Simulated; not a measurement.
# Simulated STM of Cr(100)-(3x1)-As, hollow site, part 2 of 4

Aim: Tersoff-Hamann images and vacuum spectra of Cr(100)-(3x1)-As, hollow site.

Plane-wave DFT, PBE, built-in PAW (the session's first sound run).

So far, work function, upper face (eV): step 2 (relaxation) 4.30.

## 3. Band densities for the images

This step: plane-wave DFT, PBE, built-in PAW; Tersoff-Hamann images.

In the Tersoff-Hamann model the current follows the density of the states between the Fermi level and the bias, at the tip's place. That density is a faint tail, so the mesh is dense, empty bands are added and converged tightly, and narrow windows give the spectrum.

input.yaml reads:

```yaml
crystal:
  lattice:
    - [8.64, 0.0, 0.0]
    - [0.0, 2.88, 0.0]
    - [0.0, 0.0, 24.4259699877]
  atoms:
    - { symbol: Cr, position: [1.7e-09, 0.0, 0.3479902745], spin: 2.0 }
    - { symbol: Cr, position: [0.3333333317, 0.0, 0.3479902745], spin: 2.0 }
    - { symbol: Cr, position: [0.6666666667, 0.0, 0.3479902745], spin: 2.0 }
    - { symbol: Cr, position: [0.1666666667, 0.5, 0.406943921], spin: -2.0 }
    - { symbol: Cr, position: [0.5000000017, 0.5, 0.406943921], spin: -2.0 }
    - { symbol: Cr, position: [0.8333333317, 0.5, 0.406943921], spin: -2.0 }
    - { symbol: Cr, position: [0.0001482353, 0.0, 0.465998238], spin: 2.0 }
    - { symbol: Cr, position: [0.333185098, 0.0, 0.465998238], spin: 2.0 }
    - { symbol: Cr, position: [0.6666666667, 0.0, 0.4648212557], spin: 2.0 }
    - { symbol: Cr, position: [0.1666666667, 0.5, 0.526967185], spin: -2.0 }
    - { symbol: Cr, position: [0.5012834522, 0.5, 0.524895558], spin: -2.0 }
    - { symbol: Cr, position: [0.8320498811, 0.5, 0.524895558], spin: -2.0 }
    - { symbol: Cr, position: [-0.005573783, 0.0, 0.5819558671], spin: 2.0 }
    - { symbol: Cr, position: [0.3389071163, 0.0, 0.5819558671], spin: 2.0 }
    - { symbol: Cr, position: [0.6666666667, 0.0, 0.578746801], spin: 2.0 }
    - { symbol: As, position: [0.1666666667, 0.5, 0.6396561487] }
magnetization:
  spin_polarized: true
kpoints:
  mp_grid: { grid: [8, 20, 1] }
hamiltonian:
  xc: pbe
scf:
  occupations: { method: fermi_dirac, width: 0.05 }
  convergence: { dr2_threshold: 1.0e-09 }
  n_extra_bands: 31
efield:
  axis: 3
  dipole_correction: true
  ramp_position: 0.97
  ramp_width: 0.06
output:
  band_densities:
    - { e_range: [-0.05, 0] }
    - { e_range: [-0.4, 0] }
    - { e_range: [-1.2, 0] }
    - { e_range: [0, 0.05] }
    - { e_range: [0, 0.4] }
    - { e_range: [0, 1.2] }
    - { e_range: [-2.0, -1.8] }
    - { e_range: [-1.8, -1.6] }
    - { e_range: [-1.6, -1.4] }
    - { e_range: [-1.4, -1.2] }
    - { e_range: [-1.2, -1.0] }
    - { e_range: [-1.0, -0.8] }
    - { e_range: [-0.8, -0.6] }
    - { e_range: [-0.6, -0.4] }
    - { e_range: [-0.4, -0.2] }
    - { e_range: [-0.2, 0.0] }
    - { e_range: [0.0, 0.2] }
    - { e_range: [0.2, 0.4] }
    - { e_range: [0.4, 0.6] }
    - { e_range: [0.6, 0.8] }
    - { e_range: [0.8, 1.0] }
    - { e_range: [1.0, 1.2] }
    - { e_range: [1.2, 1.4] }
    - { e_range: [1.4, 1.6] }
    - { e_range: [1.6, 1.8] }
    - { e_range: [1.8, 2.0] }
  band_residual_tolerance: 0.0001
  dos: { projected: true, e_range: [-5, 4] }
  write_potential: true
  write_density: true
  volumetric_format: npy
```

The run is started by

```sh
$ dft run input.yaml --threads 4 --pin off --max-ram 12288MiB --backend cpu --events-out ev --progress --plain --runs-dir out
```

Numbers of over 12 decimals in the logs are rounded to 6 here.

The log of the run:

```text
Warning: the band count 144 (scf.n_extra_bands) hosts the net moment |M| = 6.0000 μB (N_el = 225) but caps the reachable moment at 2·n_bands − N_el = 63.0000 μB, below the 153 bands that the automatic rule leaves for it — a moment growing past the seed, or the majority channel's smearing tail, pins there with fewer empty majority states than that count leaves; raise or omit scf.n_extra_bands unless the cap is intended
[...]
Crystal: 16 atoms, lattice volume = 607.796 Å³
Basis set: ecut = 420 eV, 11917 PW (Γ)
Bands: 144, of which v1, the nominal top of the filled ones, is band 113 counted from 1 (112 counted from 0)
Symmetry: 4 space group operations
k-points: 55 of 160
[...]
Starting moments: Σ|m| = 30 μB on 15 of 16 sites
[...]
SCF iter   1: F=—  HF=-55547.532926 eV  |F-HF|=—  |Δ(HF+E_count)|=         —  Δρ=7.17e-2 (↑7.17e-2 ↓7.16e-2)  dr2=1.04e2  dr2_m=9.20e0  M=6.547 μB ∫|m|=15.521 μB  β_m=1.00  ethr=3.10e-3  p=-0.000 e·Å  D=-7.56e-7 V/Å  ΔV_dip=0.00 eV  dr2_dipole=9.32e-1  V_vac-E_F(+/−)=6.36/6.36 eV  ⟨swp⟩=9.1  Hψ=75948  notcnv=0  defer=2
[...]
SCF iter  19: F=-55514.655435 eV  HF=-55514.655435 eV  |F-HF|=4.22e-10  |Δ(HF+E_count)|=  5.46e-10  Δρ=7.22e-8 (↑6.42e-8 ↓7.22e-8)  dr2=1.19e-10  dr2_m=9.37e-12  M=10.374 μB ∫|m|=28.608 μB  ethr=1.00e-12  p=-0.082 e·Å  D=-2.45e-2 V/Å  ΔV_dip=0.60 eV  dr2_dipole=7.46e-12  V_vac-E_F(+/−)=4.28/3.68 eV  ⟨swp⟩=14.4  Hψ=58638  notcnv=0
SCF 1 converged in 19 iterations: F = -55514.655435 eV  dr2 = 1.19e-10
[...]
NSCF: frozen V_eff on 55 k-points
efield: sawtooth ramp at fractional position 0.9700 (kept from the solve that this one continues, or follows in the run), width 0.0600; the density the first Hamiltonian is built on has a dipole p = -0.082 e·Å; the dipole correction subtracts the counter field D = -2.45e-2 V/Å, which shifts the + side's vacuum level by +0.60 eV against the − side's; the planar-averaged density in the ramp window peaks in size at 7.0e-6 e/Å³
SCF converged after 19 iterations
Magnetization: 10.3743 μB (117.6871 up, 107.3129 down)
Absolute magnetization: 28.6092 μB (∫|ρ↑−ρ↓|, with the PAW one-centre terms)
[...]
Per-site moments (μB) at R_I (Å): [(2.599602, 1.028838), (2.599602, 1.028838), (2.581305, 1.028838), (-1.527917, 1.028838), (-1.510215, 1.022615), (-1.510215, 1.022615), (1.266339, 1.029119), (1.266339, 1.029119), (1.202827, 1.022615), (-1.192565, 1.018154), (-1.260552, 0.997328), (-1.260552, 0.997328), (1.730748, 1.009097), (1.730748, 1.009097), (2.122106, 0.997328), (-0.041083, 1.033276)]
Free energy (F): -55514.655435 eV
[...]
Internal energy: -55514.579923 eV  (E = F + TS)
E sigma→0 (E₀):  -55514.617679 eV
Entropy (-TS):   -0.075512 eV (-4.720 meV/atom)
Fermi energy:    3.328428 eV
Dipole field:    D = -0.024542 V/Å  (p = -0.082434 e·Å, saw-weighted, corrected)
Work function:   Φ+ = 4.2783 eV   Φ− = 3.6788 eV
[...]
--- Band table (eV; the first three rows and the last of 110) ---
  k-point 0 ↑: bands = [... 109 lower, 2.4300, 2.4752, 2.5582, 2.6331, 2.6581, 2.6748, 2.9353, 3.0449, ... 27 higher]
  k-point 1 ↑: bands = [... 109 lower, 2.4298, 2.5323, 2.5453, 2.6116, 2.6190, 2.6885, 2.9665, 2.9921, ... 27 higher]
  k-point 2 ↑: bands = [... 109 lower, 2.3911, 2.4894, 2.5344, 2.6109, 2.6716, 2.7061, 2.8664, 2.9043, ... 27 higher]
  k-point 54 ↓: bands = [... 109 lower, 4.0698, 4.1809, 4.1859, 4.2278, 4.2819, 4.2826, 4.3273, 4.3502, ... 27 higher]
--- Band densities, each state counted as filled ---
  window                                       electrons  max residual (eV)  cut levels
  e_range: [-0.05, 0]                0.200000 + 0.093750             2.0e-6           0
  e_range: [-0.4, 0]                 2.718750 + 1.225000             2.5e-6           0
  e_range: [-1.2, 0]                12.987500 + 8.718750             2.5e-6           0
  e_range: [0, 0.05]                 0.425000 + 0.200000             2.1e-6           0
  e_range: [0, 0.4]                  3.356250 + 1.393750             8.7e-6           0
  e_range: [0, 1.2]                13.412500 + 14.637500             4.5e-5           0
  e_range: [-2, -1.8]                3.418750 + 2.462500             2.2e-6           0
  e_range: [-1.8, -1.6]              2.887500 + 1.993750             2.1e-6           0
  e_range: [-1.6, -1.4]              2.425000 + 2.962500             2.3e-6           0
  e_range: [-1.4, -1.2]              2.912500 + 2.531250             2.4e-6           0
  e_range: [-1.2, -1]                2.756250 + 2.456250             2.4e-6           0
  e_range: [-1, -0.8]                2.981250 + 2.293750             2.3e-6           0
  e_range: [-0.8, -0.6]              2.731250 + 1.812500             2.2e-6           0
  e_range: [-0.6, -0.4]              1.800000 + 0.931250             2.3e-6           0
  e_range: [-0.4, -0.2]              1.612500 + 0.706250             2.2e-6           0
  e_range: [-0.2, 0]                 1.106250 + 0.518750             2.5e-6           0
  e_range: [0, 0.2]                  1.518750 + 0.668750             3.9e-6           0
  e_range: [0.2, 0.4]                1.837500 + 0.725000             8.7e-6           0
  e_range: [0.4, 0.6]                1.850000 + 1.668750             4.8e-5           0
  e_range: [0.6, 0.8]                1.412500 + 2.193750             4.5e-5           0
  e_range: [0.8, 1]                  2.506250 + 3.887500             3.7e-5           0
  e_range: [1, 1.2]                  4.287500 + 5.493750             3.0e-5           0
  e_range: [1.2, 1.4]                3.387500 + 4.625000             4.1e-6           0
  e_range: [1.4, 1.6]                3.618750 + 3.668750             4.5e-6           0
  e_range: [1.6, 1.8]                2.087500 + 2.931250             4.2e-6           0
  e_range: [1.8, 2]                  2.162500 + 2.831250             3.7e-6           0
```

Elapsed: 23 min, on 4 threads of Arm Neoverse V2, shared host; peak memory 8.9 GiB; 1.5 h of CPU time.

Reading the cycles: dr2 is the Hartree energy of the density residual (eV), the measure of convergence; HF is the Harris–Foulkes estimate of the energy, which meets the free energy F at convergence.

Numbers from this step:

```
energy at zero smearing        : -55514.6177 eV
total moment                   : 10.37 μB
work function, upper face      : 4.278 eV
work function, lower face      : 3.679 eV
dipole along the normal        : -0.08243 e·Å
decay constant at -0.05 V      : 1.146 Å⁻¹
decay constant at -0.4 V       : 1.158 Å⁻¹
decay constant at -1.2 V       : 1.214 Å⁻¹
decay constant at +0.05 V      : 1.166 Å⁻¹
decay constant at +0.4 V       : 1.137 Å⁻¹
decay constant at +1.2 V       : 1.072 Å⁻¹
step between the vacuum levels : 0.5995 eV
```

Tip height over the top atom over a1 and a2. Constant current at the density 1.346e-06 e/Å^3, sample bias +0.05 V.

Values in Å, 12 rows by 16 columns, each cell a mean:
```
3.50 3.66 3.75 3.74 3.64 3.47 3.30 3.22 3.25 3.30 3.33 3.33 3.29 3.24 3.22 3.31
3.52 3.69 3.77 3.76 3.67 3.49 3.30 3.22 3.24 3.30 3.33 3.32 3.29 3.24 3.22 3.32
3.55 3.72 3.80 3.79 3.70 3.52 3.32 3.22 3.24 3.29 3.32 3.32 3.28 3.23 3.22 3.33
3.58 3.75 3.83 3.83 3.73 3.54 3.33 3.21 3.23 3.29 3.32 3.32 3.28 3.23 3.22 3.35
3.59 3.77 3.85 3.85 3.75 3.56 3.34 3.21 3.23 3.28 3.32 3.32 3.28 3.22 3.22 3.36
3.60 3.78 3.86 3.86 3.76 3.57 3.34 3.21 3.23 3.28 3.32 3.31 3.27 3.22 3.22 3.37
3.60 3.77 3.86 3.85 3.75 3.57 3.34 3.21 3.23 3.28 3.32 3.32 3.28 3.22 3.22 3.36
3.58 3.76 3.84 3.83 3.74 3.55 3.33 3.21 3.23 3.29 3.32 3.32 3.28 3.22 3.22 3.35
3.56 3.73 3.82 3.81 3.71 3.53 3.32 3.21 3.24 3.29 3.32 3.32 3.28 3.23 3.22 3.34
3.53 3.70 3.78 3.78 3.68 3.50 3.31 3.22 3.24 3.29 3.33 3.32 3.29 3.24 3.22 3.32
3.51 3.67 3.76 3.75 3.65 3.48 3.30 3.22 3.24 3.30 3.33 3.33 3.29 3.24 3.22 3.31
3.49 3.66 3.74 3.73 3.64 3.47 3.29 3.22 3.25 3.30 3.33 3.33 3.29 3.24 3.22 3.31
```
Columns: a1 from 0 to 0.967; rows upwards: a2 from 0 to 0.95.

Tip height over the top atom over a1 and a2. Constant current at the density 1.250e-05 e/Å^3, sample bias +0.4 V, tip polarisation 0.4 along the up spin.

Ten even steps from '0' (3.13 Å) to '9' (3.90 Å):
```
457788877542100012223222100012
457888887542100012223222100012
457889887542100012222222100012
467899987642100012222222100012
467899987642100012222222100012
467899987642100011222221100012
468999998643100011222221100013
568999998653100011222221100013
568999998653100011222221100013
568999998653100011222221100013
568999998653100011222221100013
568999998653100011222221100013
468999998643100011222221100013
467899987642100011222221100012
467899987642100012222222100012
467899987642100012222222100012
457889887542100012222222100012
457888887542100012223222100012
457788877542100012223222100012
456788876542100112223222110012
```
Columns: a1 from 0 to 0.967; rows upwards: a2 from 0 to 0.95.

Tip height over the top atom over a1 and a2. Constant current at the density 1.682e-06 e/Å^3, sample bias -0.05 V, tip polarisation 0.4 along the up spin.

Ten even steps from '_' (2.97 Å) to '@' (3.91 Å):
```
==**##%%@@@@@@%%##**==::______::----==========----::______::
==**##%%@@@@@@%%##**==::______::----==========----::______::
==**##%%@@@@@@%%##**==::______::----==========----::______::
==**%%%%@@@@@@%%%%**==::______::----==========----::______::
==**%%@@@@@@@@@@%%**==::______..----==========----..______::
==**%%@@@@@@@@@@%%**==::______..::--==========--::..______::
==**%%@@@@@@@@@@%%**==::______..::--==========--::..______::
==**%%@@@@@@@@@@%%**==::______..::--==========--::..______::
++**%%@@@@@@@@@@%%**++::______..::--==========--::..______::
++**%%@@@@@@@@@@%%**++::______..::--==========--::..______::
++**%%@@@@@@@@@@%%**++::______..::--==========--::..______::
==**%%@@@@@@@@@@%%**==::______..::--==========--::..______::
==**%%@@@@@@@@@@%%**==::______..::--==========--::..______::
==**%%@@@@@@@@@@%%**==::______..::--==========--::..______::
==**%%@@@@@@@@@@%%**==::______..----==========----..______::
==**%%%%@@@@@@%%%%**==::______::----==========----::______::
==**##%%@@@@@@%%##**==::______::----==========----::______::
==**##%%@@@@@@%%##**==::______::----==========----::______::
==**##%%@@@@@@%%##**==::______::----==========----::______::
==**##%%@@@@@@%%##**==::______::----==========----::______::
```
Columns: a1 from 0 to 0.967; rows upwards: a2 from 0 to 0.95.

Tip height over the top atom over a1 and a2. Constant current at the density 7.533e-06 e/Å^3, sample bias -0.4 V.

Values in Å, 12 rows by 16 columns, each cell a mean:
```
3.59 3.74 3.81 3.80 3.72 3.56 3.37 3.20 3.12 3.11 3.12 3.11 3.11 3.12 3.21 3.39
3.60 3.75 3.82 3.81 3.73 3.57 3.37 3.20 3.11 3.11 3.11 3.11 3.10 3.12 3.21 3.39
3.61 3.76 3.84 3.83 3.75 3.59 3.38 3.20 3.11 3.10 3.11 3.11 3.10 3.12 3.22 3.40
3.63 3.78 3.86 3.85 3.76 3.60 3.39 3.20 3.11 3.10 3.11 3.11 3.10 3.12 3.22 3.42
3.64 3.79 3.87 3.86 3.77 3.61 3.40 3.21 3.11 3.10 3.11 3.11 3.10 3.12 3.22 3.42
3.65 3.80 3.87 3.87 3.78 3.62 3.40 3.21 3.11 3.10 3.11 3.11 3.10 3.12 3.23 3.43
3.65 3.80 3.87 3.86 3.78 3.62 3.40 3.21 3.11 3.10 3.11 3.11 3.10 3.12 3.23 3.43
3.64 3.79 3.86 3.85 3.77 3.61 3.40 3.21 3.11 3.10 3.11 3.11 3.10 3.12 3.22 3.42
3.62 3.77 3.85 3.84 3.75 3.59 3.39 3.20 3.11 3.10 3.11 3.11 3.10 3.12 3.22 3.41
3.60 3.75 3.83 3.82 3.73 3.58 3.38 3.20 3.11 3.10 3.11 3.11 3.10 3.12 3.22 3.40
3.59 3.74 3.81 3.81 3.72 3.57 3.37 3.20 3.11 3.11 3.11 3.11 3.11 3.12 3.21 3.39
3.59 3.73 3.80 3.80 3.71 3.56 3.36 3.20 3.12 3.11 3.12 3.11 3.11 3.12 3.21 3.38
```
Columns: a1 from 0 to 0.967; rows upwards: a2 from 0 to 0.95.

Density over a1 and a2. Constant height 3.5 Å over the top atom, sample bias +1.2 V.

Values in units of 1e-4 e/Å³, 12 rows by 16 columns, each cell a mean:
```
0.8 1.2 1.5 1.5 1.1 0.7 0.4 0.3 0.3 0.3 0.3 0.3 0.3 0.3 0.3 0.5
0.8 1.2 1.5 1.5 1.2 0.8 0.4 0.3 0.3 0.3 0.3 0.3 0.3 0.3 0.3 0.5
0.8 1.3 1.6 1.6 1.2 0.8 0.5 0.3 0.2 0.3 0.3 0.3 0.3 0.3 0.3 0.5
0.9 1.3 1.7 1.6 1.3 0.8 0.5 0.3 0.2 0.3 0.3 0.3 0.3 0.3 0.3 0.5
0.9 1.4 1.7 1.7 1.3 0.8 0.5 0.3 0.2 0.3 0.3 0.3 0.3 0.2 0.3 0.5
0.9 1.4 1.8 1.7 1.3 0.8 0.5 0.3 0.2 0.3 0.3 0.3 0.3 0.2 0.3 0.5
0.9 1.4 1.8 1.7 1.3 0.8 0.5 0.3 0.2 0.3 0.3 0.3 0.3 0.2 0.3 0.5
0.9 1.4 1.7 1.7 1.3 0.8 0.5 0.3 0.2 0.3 0.3 0.3 0.3 0.3 0.3 0.5
0.8 1.3 1.6 1.6 1.2 0.8 0.5 0.3 0.2 0.3 0.3 0.3 0.3 0.3 0.3 0.5
0.8 1.3 1.6 1.5 1.2 0.8 0.4 0.3 0.3 0.3 0.3 0.3 0.3 0.3 0.3 0.5
0.8 1.2 1.5 1.5 1.2 0.7 0.4 0.3 0.3 0.3 0.3 0.3 0.3 0.3 0.3 0.5
0.8 1.2 1.5 1.4 1.1 0.7 0.4 0.3 0.3 0.3 0.3 0.3 0.3 0.3 0.3 0.5
```
Columns: a1 from 0 to 0.967; rows upwards: a2 from 0 to 0.95.

The local density of states 4 A over the top atom by energy, zero at the Fermi level; values in e/(Å³ eV):

```csv
energy (eV),mean over the cell,over As (atom 16),over Cr (atom 13)
-1.90,3.0e-6,6.5e-6,4.0e-6
-1.70,2.5e-6,5.1e-6,3.1e-6
-1.50,3.9e-6,1.1e-5,4.6e-6
-1.30,3.2e-6,9.4e-6,3.8e-6
-1.10,3.1e-6,8.7e-6,3.6e-6
-0.90,4.4e-6,1.1e-5,5.4e-6
-0.70,5.9e-6,1.6e-5,7.3e-6
-0.50,4.2e-6,1.1e-5,5.0e-6
-0.30,2.7e-6,5.9e-6,3.4e-6
-0.10,9.1e-6,2.2e-5,1.0e-5
-0.03,1.1e-5,2.6e-5,1.1e-5
0.03,8.4e-6,2.0e-5,8.2e-6
0.10,9.0e-6,2.0e-5,9.1e-6
0.30,1.1e-5,2.7e-5,1.1e-5
0.50,2.3e-5,6.2e-5,2.6e-5
0.70,1.8e-5,4.8e-5,1.9e-5
0.90,3.0e-5,7.3e-5,3.5e-5
1.10,2.1e-5,5.3e-5,2.6e-5
1.30,2.6e-5,6.2e-5,3.2e-5
1.50,2.3e-5,5.1e-5,2.6e-5
```

The spin polarisation of the vacuum states at 4 A by energy, zero at the Fermi level:

```csv
energy (eV),mean over the cell,over As (atom 16),over Cr (atom 13)
-1.90,-0.111,0.0646,-0.187
-1.70,0.242,0.471,0.111
-1.50,-0.376,-0.368,-0.459
-1.30,0.304,0.383,0.293
-1.10,-0.00955,-0.0907,0.0333
-0.90,0.271,0.256,0.279
-0.70,0.510,0.551,0.523
-0.50,0.425,0.539,0.385
-0.30,0.00838,-0.0925,-0.0269
-0.10,-0.196,-0.0602,-0.368
-0.03,-0.0882,0.0375,-0.407
0.03,-0.331,-0.239,-0.687
0.10,-0.267,-0.235,-0.532
0.30,0.275,0.333,0.305
0.50,0.188,0.238,0.201
0.70,-0.256,-0.295,-0.176
0.90,-0.448,-0.453,-0.423
1.10,-0.290,-0.261,-0.220
1.30,-0.445,-0.445,-0.370
1.50,-0.195,-0.219,-0.0423
```

States from -1.2 to 0 eV. Table of planar mean of the window's density by height over the top atom:

```csv
height over the top atom (Å),planar mean of the window's density (e/Å³)
1.50,0.00231
1.75,0.00131
2.00,7.3e-4
2.25,4.0e-4
2.50,2.2e-4
2.75,1.2e-4
3.00,6.7e-5
3.25,3.6e-5
3.50,2.0e-5
3.75,1.1e-5
4.00,5.9e-6
4.25,3.2e-6
4.50,1.7e-6
4.75,9.5e-7
5.00,5.2e-7
5.25,2.8e-7
5.50,1.6e-7
5.75,8.5e-8
6.00,4.7e-8
6.25,2.6e-8
6.50,1.4e-8
6.75,7.9e-9
7.00,4.4e-9
```

Projected DOS per atom over height of the atomic layer and energy from the Fermi level. Layers: Cr3 Cr3 Cr3 Cr3 Cr3 As from below.

Ten even steps from '_' (0.13 states/eV) to '@' (3.81 states/eV), each cell a mean:
```
==******==..
**%%@@##++__
====++++++__
--....::--__
::......--__
..______..__
::__::__::__
--::::..==__
**------==__
++==----==__
====--====..
==========::
==++==++==..
--==------..
--==::--::..
::--::--::..
::::--::....
__::----..::
__..::....::
____..____..
__________..
____________
```
Columns: height of the atomic layer (Å) from 8.5 to 15.6; rows upwards: energy from the Fermi level (eV) from -4.97 to 1.61.

[end of part 2 of 4]

[Logs are printed without paths, hosts, clocks, repeated set-up lines and the standing remarks that a program may print on its own settings, such as how far it seeks lower states.]

[Hosts, paths, dates, database ids (printed as entryN), source tags and the programs' standing remarks are cut or masked in the printed files.]
